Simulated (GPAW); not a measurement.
**1T-PdTe2 monolayer: simulated STM images**

Aim: Tersoff-Hamann images of 1T-PdTe2 monolayer at several biases.

Calculated with GPAW 26.7.0; GPAW, PAW setups; layer in a repeated cell with vacuum, relaxation of atoms and in-plane cell, in the first sound run; inputs show where later runs differ.

This is a report of a sequence of runs, with most program output left out.

## (1) The starting structure

The cell holds 3 atoms: 2 Te and 1 Pd. Its edges and angles: a = 4.030 Å, b = 4.030 Å, c = 18.541 Å, α = 90.0°, β = 90.0°, γ = 120.0°. Vacuum lies along c.

## (2) Relaxing the atoms

Forces are removed first; all later runs use this geometry.

Contents of run.py:

```python
import json
import numpy as np
from ase import Atoms
from ase.filters import FrechetCellFilter
from ase.optimize import BFGS
from gpaw import GPAW, PW

slab = Atoms(
    ['Te', 'Pd', 'Te'],
    positions=[
        [2.01500, 1.16336, 8.00000],
        [0.00000, 0.00000, 9.27050],
        [-0.00000, 2.32672, 10.54100]],
    cell=[[4.03, 0.0, 0.0], [-2.015, 3.49008, 0.0], [0.0, 0.0, 18.541]],
    pbc=[True, True, True])

slab.calc = GPAW(mode=PW(600), xc='PBE', kpts={'size': (9, 9, 1), 'gamma': True},
                 occupations={'name': 'fermi-dirac', 'width': 0.05}, nbands='160%',
                 convergence={'density': 1e-05}, maxiter=200,
                 symmetry={'tolerance': 1e-3}, txt='slab.txt')
result = {}
# The in-plane cell is free; stress needs a cell that repeats along all three vectors
path = []
opt = BFGS(FrechetCellFilter(slab, mask=[1, 1, 0, 0, 0, 1]), maxstep=0.2)
opt.attach(lambda: path.append((slab.get_potential_energy(), slab.positions.tolist(), slab.get_forces().tolist())))
result['relaxed'] = bool(opt.run(fmax=0.02, steps=45))
result['path'] = path
result['cell'] = slab.cell.tolist()
print('in-plane lattice', slab.cell.cellpar().round(4)[[0, 1, 5]])
energy = slab.get_potential_energy()
fermi = slab.calc.get_fermi_level()
v = slab.calc.get_electrostatic_potential().mean((0, 1)) - fermi
n = slab.calc.get_pseudo_density().mean((0, 1))
L = slab.cell[2, 2]
z = np.arange(len(v)) * L / len(v)
low, high = slab.positions[:, 2].min(), slab.positions[:, 2].max()
below, above = np.interp([low - 5.8, high + 5.8], z, v)
slopes = [np.interp(x, z, np.gradient(v, z)) for x in (low - 5.8, high + 5.8)]
eps = np.array([[slab.calc.get_eigenvalues(k, s) for k in range(len(slab.calc.get_ibz_k_points()))]
                for s in range(slab.calc.get_number_of_spins())]) - fermi
top, bottom = eps[eps < 0].max(), eps[eps > 0].min()
dipole = slab.get_dipole_moment()[2]
print(f'energy {energy:.4f} eV, Fermi level {fermi:.4f} eV, dipole {dipole:.5f} e A')
print(f'potential 5.8 A off the faces, from the Fermi level: lower {below:.4f} eV, upper {above:.4f} eV')
print(f'slope of the potential there: lower {slopes[0]:.5f}, upper {slopes[1]:.5f} eV/A')
print(f'nearest levels on the mesh: {top:.4f} and {bottom:.4f} eV')
print('magnetic moment', round(slab.get_magnetic_moment(), 3))
result.update(energy=energy, fermi=fermi, dipole=dipole, below=below, above=above, slopes=slopes, edges=[top, bottom],
              z=z.tolist(), v=v.tolist(), n=n.tolist(), positions=slab.positions.tolist(),
              forces=slab.get_forces(apply_constraint=False).tolist(), moments=slab.get_magnetic_moments().tolist())
json.dump(result, open('result.json', 'w'))
```

Started as:

```sh
> OMP_NUM_THREADS=1 OPENBLAS_NUM_THREADS=1 python run.py
```

Elapsed: 5.9 min, on 1 thread of Arm Neoverse V2, shared host; peak memory 0.37 GiB.

Numbers from this step:

```yaml
dipole_along_the_normal: -5.15e-4 e·Å
levels_nearest_the_fermi_level_on_the_mesh: -0.08712, 0.1531 eV from the Fermi level
```

The electrostatic potential energy of an electron (without an applied field's), less the Fermi level, planar mean by z:

| z (Å) | electrostatic potential energy of an electron (without an applied field's), less the Fermi level, planar mean (eV) |
| --- | --- |
| 0.0 | 4.53 |
| 0.5 | 4.53 |
| 1.0 | 4.53 |
| 1.5 | 4.53 |
| 2.0 | 4.53 |
| 2.5 | 4.53 |
| 3.0 | 4.53 |
| 3.5 | 4.53 |
| 4.0 | 4.53 |
| 4.5 | 4.53 |
| 5.0 | 4.51 |
| 5.5 | 4.45 |
| 6.0 | 4.23 |
| 6.5 | 3.39 |
| 7.0 | 0.252 |
| 7.5 | -9.05 |
| 8.0 | -15.1 |
| 8.5 | -7.31 |
| 9.0 | -9.14 |
| 9.5 | -9.56 |
| 10.0 | -6.97 |
| 10.5 | -14.7 |
| 11.0 | -10.1 |
| 11.5 | -0.220 |
| 12.0 | 3.26 |
| 12.5 | 4.20 |
| 13.0 | 4.44 |
| 13.5 | 4.51 |
| 14.0 | 4.53 |
| 14.5 | 4.53 |
| 15.0 | 4.53 |
| 15.5 | 4.53 |
| 16.0 | 4.53 |
| 16.5 | 4.53 |
| 17.0 | 4.53 |
| 17.5 | 4.53 |
| 18.0 | 4.53 |

The pseudo valence density, planar mean by z:

z (Å), pseudo valence density, planar mean (e/Å³) and a bar from the least value:
```
     0.00       0.00 
     0.53       0.00 
     1.06       0.00 
     1.41       0.00 
     1.94       0.00 
     2.47       0.00 
     3.00       0.00 
     3.53       0.00 
     3.88       0.00 
     4.41       0.00 
     4.94       0.00 
     5.47       0.00 
     6.00       0.01 
     6.53       0.05 #
     6.89       0.12 ###
     7.42       0.23 #####
     7.95       0.11 ###
     8.48       0.39 #########
     9.01       0.99 ######################
     9.36       1.33 ##############################
     9.89       0.45 ##########
    10.42       0.21 #####
    10.95       0.19 ####
    11.48       0.17 ####
    11.83       0.08 ##
    12.36       0.02 
    12.89       0.00 
    13.42       0.00 
    13.95       0.00 
    14.48       0.00 
    14.83       0.00 
    15.36       0.00 
    15.89       0.00 
    16.42       0.00 
    16.95       0.00 
    17.30       0.00 
    17.83       0.00 
    18.36       0.00
```

The relaxation lowered the energy of the cell by 0.0956 eV (energies extrapolated to zero smearing; the optimiser's log prints free energies). The largest force left on a free atom is 0.0048 eV/Å.

## (3) The slab's potential

The work function is the vacuum plateau of the electrostatic potential less the Fermi level; a dipole layer lets the two faces have plateaus of their own.

This step: GPAW, PAW setups; slab in vacuum (GPAW 26.7.0).

The cell differs from the one that the last finished run ended in (c 18.541 → 18.761 Å).

Contents of run.py:

```python
import json
import numpy as np
from ase import Atoms
from ase.dft.stm import STM
from gpaw import GPAW, PW

slab = Atoms(
    ['Te', 'Pd', 'Te'],
    positions=[
        [2.00882, 1.15979, 8.00000],
        [-0.00000, -0.00000, 9.38036],
        [-0.00000, 2.31959, 10.76072]],
    cell=[[4.01765, 0.0, 0.0], [-2.00882, 3.47938, 0.0], [0.0, 0.0, 18.7607]],
    pbc=[True, True, False])

slab.calc = GPAW(mode=PW(400), xc='PBE', kpts={'size': (9, 9, 1), 'gamma': True},
                 occupations={'name': 'fermi-dirac', 'width': 0.05}, nbands='160%',
                 convergence={'density': 1e-05}, maxiter=200,
                 poissonsolver={'dipolelayer': 'xy'},
                 symmetry={'tolerance': 1e-3}, txt='slab.txt')
result = {}
energy = slab.get_potential_energy()
fermi = slab.calc.get_fermi_level()
v = slab.calc.get_electrostatic_potential().mean((0, 1)) - fermi
n = slab.calc.get_pseudo_density().mean((0, 1))
L = slab.cell[2, 2]
z = np.arange(len(v)) * L / len(v)
low, high = slab.positions[:, 2].min(), slab.positions[:, 2].max()
below, above = np.interp([low - 5.8, high + 5.8], z, v)
slopes = [np.interp(x, z, np.gradient(v, z)) for x in (low - 5.8, high + 5.8)]
eps = np.array([[slab.calc.get_eigenvalues(k, s) for k in range(len(slab.calc.get_ibz_k_points()))]
                for s in range(slab.calc.get_number_of_spins())]) - fermi
top, bottom = eps[eps < 0].max(), eps[eps > 0].min()
dipole = slab.get_dipole_moment()[2]
print(f'energy {energy:.4f} eV, Fermi level {fermi:.4f} eV, dipole {dipole:.5f} e A')
print(f'potential 5.8 A off the faces, from the Fermi level: lower {below:.4f} eV, upper {above:.4f} eV')
print(f'slope of the potential there: lower {slopes[0]:.5f}, upper {slopes[1]:.5f} eV/A')
print(f'nearest levels on the mesh: {top:.4f} and {bottom:.4f} eV')
print('magnetic moment', round(slab.get_magnetic_moment(), 3))
result.update(energy=energy, fermi=fermi, dipole=dipole, below=below, above=above, slopes=slopes, edges=[top, bottom],
              z=z.tolist(), v=v.tolist(), n=n.tolist(), positions=slab.positions.tolist(),
              forces=slab.get_forces(apply_constraint=False).tolist(), moments=slab.get_magnetic_moments().tolist())

# Images need the states of the whole zone, up to time reversal
slab.calc = slab.calc.fixed_density(symmetry={'point_group': False}, txt='states.txt', nbands='280%',
                                    convergence={'bands': 'CBM+2.3'})
stm = STM(slab)
result['stm'] = []
for bias in [-1.5, 2.0]:
    height = high + 4.0
    current = stm.get_averaged_current(bias, height)
    x, y, h = stm.scan(bias, current)
    i, f = divmod(height / L * stm.ldos.shape[2], 1)
    I = abs((1 - f) * stm.ldos[:, :, int(i)] + f * stm.ldos[:, :, int(i) + 1])
    print(f'bias {bias} V: mean current at 4.0 A {current:.4e}, corrugation {np.ptp(h):.4f} A')
    result['stm'].append(dict(bias=bias, current=current, h=(h - high).tolist(), I=I.tolist()))
json.dump(result, open('result.json', 'w'))
```

Run time: 2 min. Hardware: 1 thread; peak memory 0.41 GiB.

This step gave:

- dipole along the normal: -2.40e-4 e·Å
- levels nearest the Fermi level on the mesh: -0.08740, 0.1534 eV from the Fermi level
- upper work function: 4.531 eV
- lower work function: 4.534 eV
- corrugation -1.5: 0.2876 Å
- corrugation 2: 0.3264 Å

Table of electrostatic potential energy of an electron (without an applied field's), less the Fermi level, planar mean by z:

| z (Å) | electrostatic potential energy of an electron (without an applied field's), less the Fermi level, planar mean (eV) |
| --- | --- |
| 0 | 4.53 |
| 1 | 4.53 |
| 2 | 4.53 |
| 3 | 4.53 |
| 4 | 4.53 |
| 5 | 4.52 |
| 6 | 4.31 |
| 7 | 1.32 |
| 8 | -15.6 |
| 9 | -7.96 |
| 10 | -6.55 |
| 11 | -12.6 |
| 12 | 2.82 |
| 13 | 4.41 |
| 14 | 4.52 |
| 15 | 4.53 |
| 16 | 4.53 |
| 17 | 4.53 |
| 18 | 4.53 |

Pseudo valence density, planar mean against z:

| z (Å) | pseudo valence density, planar mean (e/Å³) |
| --- | --- |
| 0.00 | 0 |
| 0.42 | 0 |
| 1.04 | 0 |
| 1.46 | 0 |
| 2.08 | 0 |
| 2.50 | 0 |
| 2.92 | 3.0e-6 |
| 3.54 | 1.5e-5 |
| 3.96 | 4.3e-5 |
| 4.59 | 2.1e-4 |
| 5.00 | 6.2e-4 |
| 5.42 | 0.00184 |
| 6.05 | 0.00986 |
| 6.46 | 0.0304 |
| 7.09 | 0.141 |
| 7.50 | 0.235 |
| 7.92 | 0.104 |
| 8.55 | 0.375 |
| 8.96 | 0.669 |
| 9.59 | 1.12 |
| 10.01 | 0.449 |
| 10.63 | 0.145 |
| 11.05 | 0.184 |
| 11.46 | 0.203 |
| 12.09 | 0.0523 |
| 12.51 | 0.0174 |
| 13.13 | 0.00320 |
| 13.55 | 0.00106 |
| 13.97 | 3.6e-4 |
| 14.59 | 7.3e-5 |
| 15.01 | 2.5e-5 |
| 15.63 | 5.6e-6 |
| 16.05 | 2.3e-6 |
| 16.47 | 0 |
| 17.09 | 0 |
| 17.51 | 0 |
| 18.14 | 0 |
| 18.55 | 0 |

Tip height over the top atom over a1 and a2. Sample bias -1.5 V, constant current at the mean current 4.0 Å over the top atom.

Ten even steps from '_' (3.85 Å) to '@' (4.14 Å):
```
____..::==++++************++++==::..____
__..--==++****##########****++==--..____
..::==++**####%%%%%%%%####**++==::......
::==++**##%%%%@@@@@@%%%%##**++==::::..::
--++**##%%%%@@@@@@@@%%%%##**++----::::--
==++**##%%@@@@@@@@@@%%##**++==----::----
++**##%%@@@@@@@@@@@@%%##**++==--------==
++**##%%@@@@@@@@@@%%##**++++==------==++
****##%%@@@@@@@@%%##****++==--------==++
****##%%%%%%%%%%##****++====------====++
****####%%%%####****++====--------====++
++****######****++++====----------====++
++++********++++++====------------====++
==++++++++++======------------------====
--========------------------------------
::::--::::------------------------------
........::::::------========------::::::
______....::----==============----::....
______..::----==++++++++++++==----::..__
______..::--==++++******++++==--::..____
```
Columns: a1 from 0 to 0.95; rows upwards: a2 from 0 to 0.95.

Local density of states summed over the bias window over a1 and a2. Sample bias -1.5 V, constant height 4.0 Å over the top atom.

Ten even steps from '_' (1.27 × 1e-5 arbitrary) to '@' (2.33 × 1e-5 arbitrary):
```
______..::--==++++****++++==--::..______
____..::--==++**######**++==--::..______
__..::--==**####%%%%####**==--::..______
..::--==**##%%@@@@@@%%##**==--::..______
::--==**##%%@@@@@@@@%%##**==--::........
--==++##%%@@@@@@@@@@%%##++==--::......::
==++**##@@@@@@@@@@@@##**++==--::....::--
==++##%%@@@@@@@@@@%%##++==--::::..::::--
==**##%%@@@@@@@@%%##**==----::....::----
++**####%%%%%%####**++==--::......::--==
==++**########**++====--::::....::::--==
==++++******++++==----::::......::::----
================----::::........::::----
----------------::::..............::::--
::::::::::::::::::................::::::
......................::::::............
__________......::::::::::::::::......__
__________....::::----------::::....____
__________..::------====------::..______
________..::--======++======--::..______
```
Columns: a1 from 0 to 0.95; rows upwards: a2 from 0 to 0.95.

Tip height over the top atom over a1 and a2. Sample bias 2 V, constant current at the mean current 4.0 Å over the top atom.

Values in Å, 12 rows by 16 columns, each cell a mean:
```
3.91 3.93 3.96 3.99 4.02 4.04 4.06 4.07 4.07 4.06 4.04 4.01 3.98 3.95 3.92 3.90
3.94 3.97 4.00 4.03 4.08 4.10 4.12 4.12 4.11 4.08 4.05 4.02 3.98 3.95 3.92 3.92
3.97 4.01 4.04 4.09 4.13 4.14 4.15 4.15 4.13 4.09 4.05 4.01 3.97 3.94 3.92 3.93
4.00 4.04 4.09 4.13 4.15 4.16 4.16 4.15 4.12 4.07 4.03 3.99 3.95 3.92 3.93 3.96
4.02 4.07 4.11 4.14 4.16 4.16 4.15 4.12 4.08 4.04 4.00 3.95 3.92 3.91 3.94 3.98
4.03 4.08 4.11 4.13 4.14 4.13 4.11 4.08 4.03 3.99 3.95 3.91 3.89 3.90 3.94 3.98
4.03 4.06 4.08 4.09 4.09 4.07 4.05 4.02 3.97 3.92 3.88 3.86 3.86 3.90 3.94 3.98
4.01 4.03 4.04 4.04 4.03 4.02 3.99 3.96 3.91 3.88 3.85 3.84 3.86 3.90 3.94 3.98
3.98 3.99 4.00 4.00 3.98 3.97 3.94 3.91 3.88 3.86 3.85 3.85 3.87 3.90 3.93 3.96
3.95 3.95 3.95 3.95 3.93 3.92 3.91 3.91 3.90 3.90 3.90 3.90 3.91 3.91 3.92 3.94
3.91 3.91 3.92 3.92 3.93 3.94 3.95 3.95 3.95 3.95 3.95 3.95 3.94 3.93 3.92 3.92
3.89 3.90 3.92 3.94 3.97 3.99 4.00 4.01 4.01 4.01 4.00 3.99 3.96 3.94 3.92 3.90
```
Columns: a1 from 0 to 0.95; rows upwards: a2 from 0 to 0.95.

Local density of states summed over the bias window over a1 and a2. Sample bias 2 V, constant height 4.0 Å over the top atom.

Ten even steps from '0' (2.22 × 1e-5 arbitrary) to '9' (4.59 × 1e-5 arbitrary):
```
01123345555554332110
11233456666654332111
12345667777665432111
23356788888765332111
23467899998764321111
34568999998654321112
35678999987653211112
45678999876543211123
45678998765432100123
45678887654321000123
45667766543210000123
45566655432100000123
34455443321000000123
33343332210000000122
23333221100000000112
22222111100000001111
11111111111111111111
11111111222222211111
00111122333333221111
00112233444443322110
```
Columns: a1 from 0 to 0.95; rows upwards: a2 from 0 to 0.95.

The potential is flat to 1.4e-5 eV/Å where it is read, so the vacuum is wide enough.

## (4) A changed run

One more run, with changed settings.

Edit run.py of step 3 so:

```diff
@@ -3,4 +3,3 @@
 from ase import Atoms
-from ase.dft.stm import STM
-from gpaw import GPAW, PW
+from gpaw import GPAW
 
@@ -15,5 +14,5 @@
 
-slab.calc = GPAW(mode=PW(400), xc='PBE', kpts={'size': (9, 9, 1), 'gamma': True},
+slab.calc = GPAW(mode='fd', h=0.4, xc='PBE', kpts={'size': (9, 9, 1), 'gamma': True},
                  occupations={'name': 'fermi-dirac', 'width': 0.05}, nbands='160%',
-                 convergence={'density': 1e-05}, maxiter=200,
+                 convergence={'density': 1e-05}, maxiter=100,
                  poissonsolver={'dipolelayer': 'xy'},
@@ -42,16 +41,2 @@
               forces=slab.get_forces(apply_constraint=False).tolist(), moments=slab.get_magnetic_moments().tolist())
-
-# Images need the states of the whole zone, up to time reversal
-slab.calc = slab.calc.fixed_density(symmetry={'point_group': False}, txt='states.txt', nbands='280%',
-                                    convergence={'bands': 'CBM+2.3'})
-stm = STM(slab)
-result['stm'] = []
-for bias in [-1.5, 2.0]:
-    height = high + 4.0
-    current = stm.get_averaged_current(bias, height)
-    x, y, h = stm.scan(bias, current)
-    i, f = divmod(height / L * stm.ldos.shape[2], 1)
-    I = abs((1 - f) * stm.ldos[:, :, int(i)] + f * stm.ldos[:, :, int(i) + 1])
-    print(f'bias {bias} V: mean current at 4.0 A {current:.4e}, corrugation {np.ptp(h):.4f} A')
-    result['stm'].append(dict(bias=bias, current=current, h=(h - high).tolist(), I=I.tolist()))
 json.dump(result, open('result.json', 'w'))
```

Wall time 11 s (1 thread); peak memory 0.14 GiB.

The run finished. A setting was moved off its sound value on purpose, so it serves as a test and not as the result.

The fault put into the input: a grid far too coarse (mode = "fd" and h = 0.4).

The two runs compared:

| quantity | this run | sound run | difference |
| --- | --- | --- | --- |
| upper work function (eV) | 4.5798 | 4.5310 | 0.0488 |
| lower work function (eV) | 4.5828 | 4.5340 | 0.0489 |

One result that differs is the upper work function, 4.58 eV against 4.53 eV.

## (5) Results

```
work function, both faces : 4.53 eV
dipole along the normal   : -2.4e-4 e Å, near the numerical noise
corrugation at -1.5 V     : 0.288 Å
corrugation at 2 V        : 0.326 Å
```

**Reading.** The tip height varies by 0.29 to 0.33 Å over the cell, much the same at every bias tried. Negative sample bias images filled states, positive bias empty ones. The images are of Tersoff-Hamann type: an s-wave tip, no tip-sample forces, heights closer than in a microscope. The small printed dipole stands for a step of 3.1 meV from the lower to the upper face, and the probes find -3.0 meV; values this small are near the numerical noise of both. The layer's cell and atoms come from the relaxation; spin-orbit coupling and temperature are left out.

[Logs are printed without paths, hosts, clocks, repeated set-up lines and the standing remarks that a program may print on its own settings, such as how far it seeks lower states.]

[Hosts, paths, dates, database ids (printed as entryN), source tags and the programs' standing remarks are cut or masked in the printed files.]
